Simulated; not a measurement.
# The stack of 1T-ZrS2 under 1T-SnSTe, shifted by a third of the diagonal between two gates, part 3 of 3

Aim: charge, voltage and capacitance of the stack of 1T-ZrS2 under 1T-SnSTe, shifted by a third of the diagonal in a field-effect set-up.

Plane-wave DFT, PBEsol-D3(BJ), built-in PAW (the session's first sound run).

So far. Step 8 (Gated layer, added electrons -11×10¹³ per cm², start …): Against the uncharged case this takes -5.18 V.

### Step 9. Gated layer, added electrons 2×10¹³ per cm²

Input file input.yaml:

```yaml
crystal:
  lattice:
    - [3.6552216759, 0.0, 0.0]
    - [-1.8276108379, 3.1655148278, 0.0]
    - [0.0, 0.0, 47.8588115956]
  atoms:
    - { symbol: S, position: [0.6666666667, 0.3333333333, 0.4043142601] }
    - { symbol: Zr, position: [0.0, 0.0, 0.4341282691] }
    - { symbol: S, position: [0.3333333333, 0.6666666667, 0.4645264583] }
    - { symbol: Te, position: [0.0, 0.0, 0.5231343613] }
    - { symbol: Sn, position: [0.3333333333, 0.6666666667, 0.5650440109] }
    - { symbol: S, position: [0.6666666667, 0.3333333333, 0.5956857399] }
  periodic: [true, true, false]
  symmetry: { detect: true }
total_charge: -0.023142
kpoints:
  mp_grid: { grid: [48, 48, 1] }
  band_path:
    path: [[0, 0, 0], [0.5, 0, 0], [0.33333333, 0.33333333, 0], [0, 0, 0]]
    npoints: 16
hamiltonian:
  xc: pbesol
  dispersion: d3bj
scf:
  occupations: { method: fermi_dirac, width: 0.02585 }
  convergence: { dr2_threshold: 1.0e-10 }
output:
  forces: true
  eigenvalues: true
  dos: { projected: true, e_range: [-3, 3], de: 0.01 }
  write_potential: true
  write_density: true
  volumetric_format: npy
  elf: true
external_charges:
  - { charge: 0, barrier: 10, axis: 3, height: 33.009, sigma: 0.25 }
  - { charge: 0.011571, axis: 3, height: 34.509, sigma: 0.5 }
  - { charge: 0, barrier: 10, axis: 3, height: 14.85, sigma: 0.25 }
  - { charge: 0.011571, axis: 3, height: 13.35, sigma: 0.5 }
```

Run with:

```bash
dft run input.yaml --threads 4 --pin off --max-ram 12288MiB --backend cpu --events-out ev --progress --plain --runs-dir out
```

Numbers of over 12 decimals in the logs are rounded to 6 here.

What it wrote:

```text
[...]
Crystal: 6 atoms, lattice volume = 553.758 Å³
Basis set: ecut = 420 eV, 10647 PW (Γ), exchange–correlation on 50×50×640 points (8 copies of the dense FFT grid, shifted against one another)
Bands: 37, of which v1, the nominal top of the filled ones, is band 30 counted from 1 (29 counted from 0)
Symmetry: 6 space group operations
[...]
k-points: 217 of 2304 (time reversal used)
[...]
--- Band table (eV; the first three rows and the last of 217) ---
  k-point 0: bands = [... 26 lower, -5.5342, -5.5342, -3.8191, -3.8191, -3.5921, -3.5921, -3.3754, -2.8032, ... 3 higher]
  k-point 1: bands = [... 26 lower, -5.5679, -5.5493, -3.8201, -3.8053, -3.6429, -3.5974, -3.3460, -2.7925, ... 3 higher]
  k-point 2: bands = [... 26 lower, -5.6607, -5.5924, -3.8765, -3.7730, -3.7242, -3.6060, -3.2743, -2.7620, ... 3 higher]
  k-point 216: bands = [... 26 lower, -7.2971, -7.2815, -6.8480, -5.9227, -4.0704, -3.0625, -2.3100, -2.2483, ... 3 higher]
[key lines of the parts left out:]
SCF converged after 14 iterations
Free energy (F): -19641.546976 eV
Fermi energy:    -4.345453 eV
```

The job ended after 3.3 min (4 threads of Arm Neoverse V2, shared host; peak memory 3.1 GiB).

Against the uncharged case this takes +0.93 V.

### Step 10. Gated layer, added electrons 6×10¹³ per cm²

Changes to input.yaml since step 9:

```diff
@@ -14,3 +14,3 @@
   symmetry: { detect: true }
-total_charge: -0.023142
+total_charge: -0.069424
 kpoints:
@@ -36,4 +36,4 @@
   - { charge: 0, barrier: 10, axis: 3, height: 33.009, sigma: 0.25 }
-  - { charge: 0.011571, axis: 3, height: 34.509, sigma: 0.5 }
+  - { charge: 0.034712, axis: 3, height: 34.509, sigma: 0.5 }
   - { charge: 0, barrier: 10, axis: 3, height: 14.85, sigma: 0.25 }
-  - { charge: 0.011571, axis: 3, height: 13.35, sigma: 0.5 }
+  - { charge: 0.034712, axis: 3, height: 13.35, sigma: 0.5 }
```

What it wrote:

```text
[...]
Crystal: 6 atoms, lattice volume = 553.758 Å³
Basis set: ecut = 420 eV, 10647 PW (Γ), exchange–correlation on 50×50×640 points (8 copies of the dense FFT grid, shifted against one another)
Bands: 37, of which v1, the nominal top of the filled ones, is band 30 counted from 1 (29 counted from 0)
Symmetry: 6 space group operations
[...]
k-points: 217 of 2304 (time reversal used)
[...]
--- Band table (eV; the first three rows and the last of 217) ---
  k-point 0: bands = [... 26 lower, -3.7328, -3.7328, -2.0035, -2.0035, -1.7593, -1.7593, -1.5896, -1.0046, ... 3 higher]
  k-point 1: bands = [... 26 lower, -3.7665, -3.7478, -2.0030, -1.9891, -1.8134, -1.7654, -1.5587, -0.9938, ... 3 higher]
  k-point 2: bands = [... 26 lower, -3.8600, -3.7907, -2.0486, -1.9536, -1.9068, -1.7775, -1.4859, -0.9634, ... 3 higher]
  k-point 216: bands = [... 26 lower, -5.5114, -5.5030, -5.0455, -4.1060, -2.2579, -1.2513, -0.5061, -0.4401, ... 3 higher]
[key lines of the parts left out:]
SCF converged after 14 iterations
Free energy (F): -19641.710061 eV
Fermi energy:    -2.501376 eV
```

Run time: 3.2 min. Hardware: 4 threads; peak memory 3.1 GiB.

The density of states has structure finer than the step of the table below, so its rows give means over 0.2 eV, whole bins alone (the curve runs from -3 to 1.99 eV). Peaks (eV: height): -2.53: 9.72, -2.50: 9.62, -2.22: 8.47, -2.17: 9.90, -2.13: 10.9, -1.84: 8.70, -1.60: 7.97.

Density of states against energy, zero at the Fermi level; means over each step:

```
energy (eV)  density of states (states/eV a cell)
       -2.8                                  3.35
       -2.6                                  4.53
       -2.4                                  6.39
       -2.2                                  7.15
       -2.0                                  2.76
       -1.8                                  3.77
       -1.6                                  4.23
       -1.4                                  2.59
       -1.2                                  1.73
       -1.0                                  1.31
       -0.8                                  1.27
       -0.6                                  1.16
       -0.4                                  1.33
       -0.2                                  1.39
        0.0                                  1.78
        0.2                                  3.52
        0.4                                  3.45
        0.6                                  3.49
        0.8                                  2.87
        1.0                                  2.36
        1.2                                  3.25
        1.4                                  2.40
        1.6                                  2.06
        1.8                                  2.38
```

Against the uncharged case this takes +2.77 V.

### Step 11. The series together

This step: plane-wave DFT, PBEsol-D3(BJ), built-in PAW; charging by gates.

The potential behind each gate is read from every run and counted from the uncharged case.

Voltage on the gate against the layer's Fermi level, from the uncharged case, mean of the two gates. Gate voltage against added electrons:

```
added electrons (10¹³ per cm²)  gate voltage (V)
                        -11.00             -5.18
                         -7.00             -3.29
                         -4.00             -1.87
                         -2.00            -0.933
                         -1.00            -0.466
                          0.00                 0
                          2.00             0.929
                          6.00              2.77
```

Charge step over voltage step between neighbouring densities. Total capacitance against added electrons:

```
added electrons (10¹³ per cm²)  total capacitance (µF/cm²)
                         -9.00                        3.37
                         -5.50                        3.40
                         -3.00                        3.42
                         -1.50                        3.43
                         -0.50                        3.44
                          1.00                        3.45
                          4.00                        3.48
```

By hand: 10¹³ electrons per cm² are 0.001 e/Å², which by Gauss's law end a field of 0.181 V/Å. At 11×10¹³ holes per cm², shared by two gates, the field towards a gate is 0.995 V/Å, which over the 6 Å from the outer atoms would drop 5.97 V; the run needs 5.18 V.

### Step 12. Varying the input

This step: plane-wave DFT, PBEsol-D3(BJ), built-in PAW, but for the change named below.

A run with a changed input: it repeats the earlier run at -1 × 10¹³ added electrons per cm² with magnetization to spin_polarized: true and hamiltonian.xc from pbesol to pbe.

Input file input.yaml:

```yaml
crystal:
  lattice:
    - [3.6552216759, 0.0, 0.0]
    - [-1.8276108379, 3.1655148278, 0.0]
    - [0.0, 0.0, 47.8588115956]
  atoms:
    - { symbol: S, position: [0.6666666667, 0.3333333333, 0.4043142601], spin: -1.0 }
    - { symbol: Zr, position: [0.0, 0.0, 0.4341282691], spin: 0.5 }
    - { symbol: S, position: [0.3333333333, 0.6666666667, 0.4645264583], spin: -1.0 }
    - { symbol: Te, position: [0.0, 0.0, 0.5231343613], spin: -4.0 }
    - { symbol: Sn, position: [0.3333333333, 0.6666666667, 0.5650440109], spin: -2.0 }
    - { symbol: S, position: [0.6666666667, 0.3333333333, 0.5956857399], spin: -1.0 }
  periodic: [true, true, false]
  symmetry: { detect: true }
total_charge: 0.01157
kpoints:
  mp_grid: { grid: [48, 48, 1] }
hamiltonian:
  xc: pbe
  dispersion: d3bj
scf:
  occupations: { method: fermi_dirac, width: 0.02585 }
  convergence: { dr2_threshold: 1.0e-10 }
output:
  forces: true
  eigenvalues: true
  write_potential: true
  write_density: true
  volumetric_format: npy
external_charges:
  - { charge: 0, barrier: 10, axis: 3, height: 33.009, sigma: 0.25 }
  - { charge: -0.005785, axis: 3, height: 34.509, sigma: 0.5 }
  - { charge: 0, barrier: 10, axis: 3, height: 14.85, sigma: 0.25 }
  - { charge: -0.005785, axis: 3, height: 13.35, sigma: 0.5 }
magnetization:
  spin_polarized: true
```

What it wrote:

```text
Warning: where an SCF of this run starts from atoms to list the orders of its open shells, Te (site 3, from 0) starts with -2.00 μB on its 5p shell, in the place of the -4.00 μB that the deck gives it: its open shells can hold no more by Hund's first rule. To start from spheres of the given moment, type scf.initial_density.shell_occupations: []
[...]
Crystal: 6 atoms, lattice volume = 553.758 Å³
Basis set: ecut = 420 eV, 10647 PW (Γ), exchange–correlation on 50×50×640 points (8 copies of the dense FFT grid, shifted against one another)
Bands: 42, of which v1, the nominal top of the filled ones, is band 30 counted from 1 (29 counted from 0)
Symmetry: 6 space group operations
[...]
k-points: 217 of 2304 (time reversal used)
[...]
Starting moments: Σ|m| = 9.5 μB on 6 of 6 sites
[...]
SCF iter   1: F=—  HF=-19898.596782 eV  |F-HF|=—  |Δ(HF+E_count)|=         —  Δρ=1.84e-2 (↑1.84e-2 ↓1.51e-2)  dr2=7.91e0  dr2_m=1.13e0  M=-0.581 μB ∫|m|=0.737 μB  β_m=0.30  ethr=3.10e-3  ⟨swp⟩=23.2  Hψ=173027  notcnv=0
[...]
spin=Collinear: LDOS preconditioning applied to the charge; magnetization (m = ρ↑ − ρ↓) channel mixes plain (no charge-response kernel on spin).
SCF iter   2: F=—  HF=-19899.582292 eV  |F-HF|=—  |Δ(HF+E_count)|=   9.86e-1  Δρ=1.29e-2 (↑1.29e-2 ↓1.09e-2)  dr2=2.55e0  dr2_m=5.97e-1  M=-0.384 μB ∫|m|=0.552 μB  β_m=0.53  ethr=3.10e-3  ⟨swp⟩=3.1  Hψ=34833  notcnv=0  defer=1535
[...]
SCF iter  13: F=-19900.938003 eV  HF=-19900.938003 eV  |F-HF|=1.24e-10  |Δ(HF+E_count)|=  5.31e-10  Δρ=1.84e-8 (↑1.61e-8 ↓1.84e-8)  dr2=6.31e-12  dr2_m=8.89e-13  M=0.000 μB ∫|m|=0.000 μB  ethr=1.00e-12  ⟨swp⟩=26.1  Hψ=161909  notcnv=0
SCF 1 converged in 13 iterations: F = -19900.938003 eV  dr2 = 6.31e-12
[...]
WARN: the starting moments were not kept: the SCF closed with an absolute magnetisation of 2.4e-6 μB, where they sum to 9.5 μB in size (6 sites). That is at most 0.1 of that sum. Measured as dr2_m measures the in/out step, that magnetisation stands 2.2e-13 eV from none, at or under the dr2_threshold of 1.0e-10 eV: it is no larger than a step whose dr2_m would equal this threshold. The system may hold no moment; this  [...]
[...]
SCF converged after 13 iterations
Magnetization: 0.0000 μB (29.9942 up, 29.9942 down)
Absolute magnetization: 0.0000 μB (∫|ρ↑−ρ↓|, with the PAW one-centre terms)
[...]
Per-site moments (μB) at R_I (Å): [(-1.3547260553744718e-7, 1.050822), (3.3087207804809587e-7, 1.050822), (-2.5642078921298153e-7, 1.057325), (7.676490830080699e-8, 1.200975), (8.787092834598543e-8, 1.060061), (-2.835356827619577e-7, 1.060061)]
Free energy (F): -19900.938003 eV
[...]
Internal energy: -19900.934827 eV  (E = F + TS)
E sigma→0 (E₀):  -19900.936415 eV
Entropy (-TS):   -0.003175 eV (-0.529 meV/atom)
Fermi energy:    -5.685551 eV
[...]
--- Forces (eV/Å), atoms and charges each counted from 1 ---
  atom   1  S      0.00000000     0.00000000    -0.24077062
  atom   2  Zr     0.00000000    -0.00000000    -0.03561041
  atom   3  S     -0.00000000    -0.00000000     0.10990089
  atom   4  Te     0.00000000    -0.00000000    -0.06039223
  atom   5  Sn    -0.00000000     0.00000000     0.01994145
  atom   6  S      0.00000000     0.00000000     0.20689707
  external charge   1     0.00000000     0.00000000     0.00019184
  external charge   2     0.00000000     0.00000000    -0.00026171
  external charge   3     0.00000000     0.00000000    -0.00015901
  external charge   4     0.00000000     0.00000000     0.00026171
  max |Σ_I F_I| component, the external charges' with the atoms': 1.03e-6 eV/Å
--- Band table (eV; the first three rows and the last of 434) ---
  k-point 0 ↑: bands = [... 26 lower, -6.9068, -6.9068, -5.1414, -5.1414, -4.9379, -4.9379, -4.6426, -4.1077, ... 8 higher]
  k-point 1 ↑: bands = [... 26 lower, -6.9389, -6.9213, -5.1454, -5.1292, -4.9839, -4.9422, -4.6158, -4.0977, ... 8 higher]
  k-point 2 ↑: bands = [... 26 lower, -7.0268, -6.9628, -5.2156, -5.1032, -5.0491, -4.9460, -4.5483, -4.0691, ... 8 higher]
  k-point 216 ↓: bands = [... 26 lower, -8.6242, -8.6070, -8.1734, -7.2669, -5.3749, -4.3771, -3.6317, -3.5797, ... 8 higher]
```

It took 22 min on 4 threads; peak memory 8.8 GiB; 88 min of CPU time.

Numbers from this step:

```
energy at zero smearing                                                             : -19900.9364 eV
potential beyond the upper barrier and gate, less the barrier, from the Fermi level : 5.600 eV
```

Force by atom:

```csv
atom,x (eV/Å),y (eV/Å),z (eV/Å),size
S1,0.000,0.000,-0.241,0.241
Zr2,0.000,0.000,-0.036,0.036
S3,0.000,0.000,0.110,0.110
Te4,0.000,0.000,-0.060,0.060
Sn5,0.000,0.000,0.020,0.020
S6,0.000,0.000,0.207,0.207
```

```csv
quantity,this run,earlier run,difference
"potential beyond the upper barrier and gate, less the barrier, from the Fermi level (eV)",5.600,5.645,-0.046
```

It moves by -0.0455 eV.

### Step 13. A changed input

Another changed input: it repeats the earlier run at -1 × 10¹³ added electrons per cm² with hamiltonian.xc from pbesol to lda, scf.convergence.dr2_threshold from 1e-10 to 0.0001 and crystal.symmetry from detect: true to detect: false.

input.yaml, the sections that differ from step 12:

```yaml
crystal:
  lattice:
    - [3.6552216759, 0.0, 0.0]
    - [-1.8276108379, 3.1655148278, 0.0]
    - [0.0, 0.0, 47.8588115956]
  atoms:
    - { symbol: S, position: [0.6666666667, 0.3333333333, 0.4043142601] }
    - { symbol: Zr, position: [0.0, 0.0, 0.4341282691] }
    - { symbol: S, position: [0.3333333333, 0.6666666667, 0.4645264583] }
    - { symbol: Te, position: [0.0, 0.0, 0.5231343613] }
    - { symbol: Sn, position: [0.3333333333, 0.6666666667, 0.5650440109] }
    - { symbol: S, position: [0.6666666667, 0.3333333333, 0.5956857399] }
  periodic: [true, true, false]
  symmetry: { detect: false }
hamiltonian:
  xc: lda
  dispersion: d3bj
scf:
  occupations: { method: fermi_dirac, width: 0.02585 }
  convergence: { dr2_threshold: 0.0001 }
# total_charge, kpoints, output, external_charges: as in step 12
# magnetization: removed
```

What it wrote:

```text
Warning: the engine holds no damping parameters fitted to this dispersion correction and functional, so the run takes those fitted to pbe (hamiltonian.dispersion, under Limitations)
Warning: scf.convergence.dr2_threshold = 1e-4 eV is looser than this run's default, which is 1e-7 eV or tighter. The error in the forces grows as the threshold's square root, so leave the key out unless less accurate forces are enough
[...]
Crystal: 6 atoms, lattice volume = 553.758 Å³
Basis set: ecut = 420 eV, 10647 PW (Γ)
Bands: 36, of which v1, the nominal top of the filled ones, is band 30 counted from 1 (29 counted from 0)
Symmetry: 1 space group operations
k-points: 1154 of 2304 (time reversal used)
[...]
SCF iter   1: F=—  HF=-19401.012859 eV  |F-HF|=—  |Δ(HF+E_count)|=         —  Δρ=1.92e-2  dr2=9.88e0  ethr=3.10e-3  ⟨swp⟩=19.1  Hψ=349930  notcnv=0
[...]
SCF iter   8: F=-19399.705221 eV  HF=-19399.705252 eV  |F-HF|=3.09e-5  |Δ(HF+E_count)|=   2.35e-5  Δρ=3.71e-5  dr2=3.74e-5  ethr=1.67e-7  ⟨swp⟩=32.7  Hψ=709600  notcnv=0
SCF 1 converged in 8 iterations: F = -19399.705221 eV  dr2 = 3.74e-5
  Residual-converged pass: ⟨swp⟩=1.1  Hψ=46295  notcnv=0  max |occ|·‖R‖ = 7.1e-9 eV (tolerance 1.0e-8 eV)  dr2=3.74e-5  dr2_onsite=5.64e-7  max |Δocc| = 5.3e-10
[...]
SCF converged after 8 iterations
Free energy (F): -19399.705221 eV
[...]
Internal energy: -19399.701878 eV  (E = F + TS)
E sigma→0 (E₀):  -19399.703550 eV
Entropy (-TS):   -0.003343 eV (-0.557 meV/atom)
Fermi energy:    -5.956589 eV
[...]
--- Forces (eV/Å), atoms and charges each counted from 1 ---
  atom   1  S     -0.00001562     0.00000777     0.27515811
  atom   2  Zr     0.00000180     0.00000057    -0.01382185
  atom   3  S      0.00001856    -0.00001388    -0.16209600
  atom   4  Te     0.00000153    -0.00000146     0.09942224
  atom   5  Sn     0.00000058     0.00000013     0.04603916
  atom   6  S     -0.00001203     0.00000672    -0.24590078
  external charge   1     0.00000000     0.00000000     0.00017550
  external charge   2     0.00000000     0.00000000    -0.00026171
  external charge   3     0.00000000     0.00000000    -0.00014494
  external charge   4     0.00000000     0.00000000     0.00026171
  max |Σ_I F_I| component, the external charges' with the atoms': 1.17e-3 eV/Å
--- Band table (eV; the first three rows and the last of 1154) ---
  k-point 0: bands = [... 26 lower, -7.0685, -7.0685, -5.4144, -5.4144, -5.1918, -5.1918, -4.9940, -4.3961, ... 2 higher]
  k-point 1: bands = [... 26 lower, -7.1028, -7.0840, -5.4152, -5.4005, -5.2421, -5.1966, -4.9632, -4.3853, ... 2 higher]
  k-point 2: bands = [... 26 lower, -7.1969, -7.1281, -5.4725, -5.3683, -5.3194, -5.2036, -4.8893, -4.3545, ... 2 higher]
  k-point 1153: bands = [... 26 lower, -8.3718, -8.0244, -7.7005, -6.5920, -6.4496, -5.8424, -3.6039, -3.3128, ... 2 higher]
```

The job ended after 16 min (4 threads; peak memory 10 GiB).

```
                                                                                quantity  this run  earlier run  difference
potential beyond the upper barrier and gate, less the barrier, from the Fermi level (eV)     5.876        5.645        0.23
```

It moves by +0.231 eV.

The change shows in the results, which are not taken further.

### Step 14. Outcome

- gap with uncharged gates: none
- gate voltage at 11×10¹³ holes per cm²: -5.18 V
- gate voltage at 6×10¹³ electrons per cm²: +2.77 V
- total capacitance near 9×10¹³ holes per cm²: 3.37 µF/cm²

In words: Putting 11×10¹³ holes per cm² on the layer takes -5.18 V on the gates; how far the Fermi level moves against the bands is taken for single layers without spin and with an even electron count alone. Plates 6 Å apart on both sides would give 2.95 µF/cm² in vacuum; the computed total runs from 3.4 to 3.48 µF/cm². A value over that of the plates means that the screening charge has its centre outside the outer atoms; a low density of states works the other way. Few carriers sample few k-points, so the slopes at the lowest densities depend on the mesh and on the temperature. The gates are charged sheets behind model barriers, not atoms. The main runs have no spin polarisation; a magnetic state could lie lower and would change these results. Spin-orbit coupling is left out, which matters for the bands of elements this heavy. With this functional, D3(BJ) tends to leave the relaxed cell short of measured lattice constants, by some per cent.

[Logs are printed without paths, hosts, clocks, repeated set-up lines and the standing remarks that a program may print on its own settings, such as how far it seeks lower states.]

[Hosts, paths, dates, database ids (printed as entryN), source tags and the programs' standing remarks are cut or masked in the printed files.]

[Maps of the electrostatic potential energy from the program leave out the sawtooth potential of an applied field or a dipole correction, so their vacuum need not be flat; planar profiles and work functions include it.]
